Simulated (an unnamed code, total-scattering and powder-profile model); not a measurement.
**What does this PDF say?**

The sample is crystalline ZnFe2As2. Simulated PDF in the usual small-box form: Gaussian pair peaks weighted by bi bj/⟨b⟩² (atomic numbers for X-rays), the baseline −4πρ₀r, resolution damping and a Fourier cut at Qmax. Settings: X-ray weights (bi = Z), Uiso As 0.0043, Zn 0.0039, Fe 0.0046 Å², Qmax 20 Å⁻¹, Qdamp 0.04 Å⁻¹, Qbroad 0.017 Å⁻¹, δ₂ 2.5 Å², r up to 20.0 Å.

```tsv
r (Å)	G (Å⁻²)
1.00	-0.87
1.20	-1.02
1.60	-1.34
1.80	-1.51
2.20	3.07
2.40	1.27
2.60	-1.85
3.00	6.42
3.20	-0.49
3.40	-1.24
3.80	-2.19
4.00	3.88
4.40	-2.16
4.60	3.78
4.80	-3.53
5.20	-0.60
5.40	2.11
5.60	2.94
6.00	1.20
6.20	-0.22
6.60	-1.24
6.80	-3.07
7.00	-2.14
7.40	-2.04
7.60	-1.49
7.80	3.79
8.20	2.31
8.40	0.90
8.80	-0.74
9.00	-1.90
9.20	1.90
9.60	-1.53
9.80	-2.96
10.00	7.55
10.40	-2.85
10.60	0.69
11.00	-1.83
11.20	2.65
11.40	-2.92
11.80	-4.27
12.00	-1.35
12.20	2.85
12.60	1.57
12.80	6.03
13.20	-2.07
13.40	0.49
13.60	-4.65
14.00	1.32
14.20	-0.14
14.40	1.59
14.80	0.97
15.00	1.12
15.40	-1.97
15.60	2.38
15.80	-2.02
16.20	0.69
16.40	-1.98
16.60	-1.82
17.00	6.56
17.20	-0.89
17.60	-2.16
17.80	1.40
18.00	1.71
18.40	2.10
18.60	-1.28
18.80	1.42
19.20	-0.69
19.40	-4.50
19.80	0.06
20.00	6.24
```

Q: Which pairs make the first peaks, at what distances and how many?

| maximum (Å) | G (Å⁻²) | heaviest pairs near it |
| --- | --- | --- |
| 2.28 | 5.2 | As–Fe 2.267 Å, 4 per As on average; As–As 2.394 Å, 1 per As on average |
| 2.72 | -0.8 | Fe–Fe 2.804 Å, 4 per Fe on average |
| 3.03 | 6.8 | As–Zn 3.049 Å, 4 per As on average; Zn–Fe 3.035 Å, 8 per Zn on average |
| 3.51 | -0.1 | As–As 3.564 Å, 4 per As on average; As–Zn 3.398 Å, 1 per As on average |
| 3.99 | 3.9 | As–Fe 4.018 Å, 4 per As on average; As–As 3.965 Å, 4 per As on average; Fe–Fe 3.965 Å, 4 per Fe on average |

Weights bi bj/⟨b⟩² an atom pair: As–As 1.24, As–Zn 1.13, As–Fe 0.98, Zn–Zn 1.03, Zn–Fe 0.89, Fe–Fe 0.77.

Some elements scatter nearly alike (As and Zn; Zn and Fe), so their split among the neighbours comes from the model, not from G(r).

Below the shortest distance G follows −4πρ₀r with ρ₀ = 0.0692 Å⁻³, a slope of -0.870 Å⁻³. The cut at Qmax adds ripples of period 2π/Qmax = 0.31 Å.

The structure:

Space group Fmmm (no. 69), a = 5.6068 Å, b = 5.6081 Å, c = 9.1903 Å.

| site | atom | x | y | z |
| --- | --- | --- | --- | --- |
| 8i | As | 1/2 | 0 | 0.1303 |
| 4a | Zn | 0 | 0 | 0 |
| 8f | Fe | 3/4 | 3/4 | 1/4 |

A made-up structure: cell and coordinates come from a PBEsol relaxation of a made-up starting structure.

Measured cost: 2.7 min on 4 threads of Arm Neoverse V2, shared host (unnamed code, cell relaxation, PBEsol, spin-polarised, ZnFe2As2, 5 atoms, k-mesh 8×8×8, cutoff 420 eV).

[Logs are printed without paths, hosts, clocks, repeated set-up lines and the standing remarks that a program may print on its own settings, such as how far it seeks lower states.]

[A formula made up here can match a known compound.]
